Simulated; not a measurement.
Records of electronic-structure calculations.

### Tc(0001) / 6.0 Å vacuum / Tc(0001) under bias

The cell holds 24 atoms: 24 Tc. Cell: a = 2.740 Å, b = 2.740 Å, c = 68.378 Å, α = 90.0°, β = 90.0°, γ = 120.0°. It derives from Tc. Regions: left lead, 12 atoms (12 Tc); right lead, 12 atoms (12 Tc). Vacuum lies along c.

```
method                   : plane-wave DFT, PBE, PAW files; density and current solved under bias between two reservoirs (Landauer), atoms on ideal sites (and 2 further levels or steps)
program                  : unnamed code
settings of one run      : cutoff 500 eV, 8×8×1 k-mesh, Fermi-Dirac occupations, smearing width 0.1 eV, left face Tc(0001), right face Tc(0001), gap 6 A, plane to plane, PAW set dft
cost                     : 2 runs, 35 min in all on 4 threads of Intel Xeon 6975P-C (Granite Rapids), shared host (the runs of this entry)
notes                    : The program’s warnings: xc potential rough in thin density.
conductance at 0 V       : 6.6e13 S/m²
current density at 0.3 V : 9.04e12 A/m²
current density at 0.6 V : 1.98e13 A/m²
current density at 1 V   : 3.34e13 A/m²
current density at 1.5 V : 4.72e13 A/m²
current density at 2 V   : 5.56e13 A/m²
voltage drop at 2 V      : 1.96 V
```

The junction passes 5.6e13 A/m² at 2 V and has a conductance of 6.6e13 S/m² at 0 V. With 0.055 G0 per surface cell the junction lies between tunnelling and contact.

[Logs are printed without paths, hosts, clocks, repeated set-up lines and the standing remarks that a program may print on its own settings, such as how far it seeks lower states.]

[Hosts, paths, dates, database ids (printed as entryN), source tags and the programs' standing remarks are cut or masked in the printed files.]
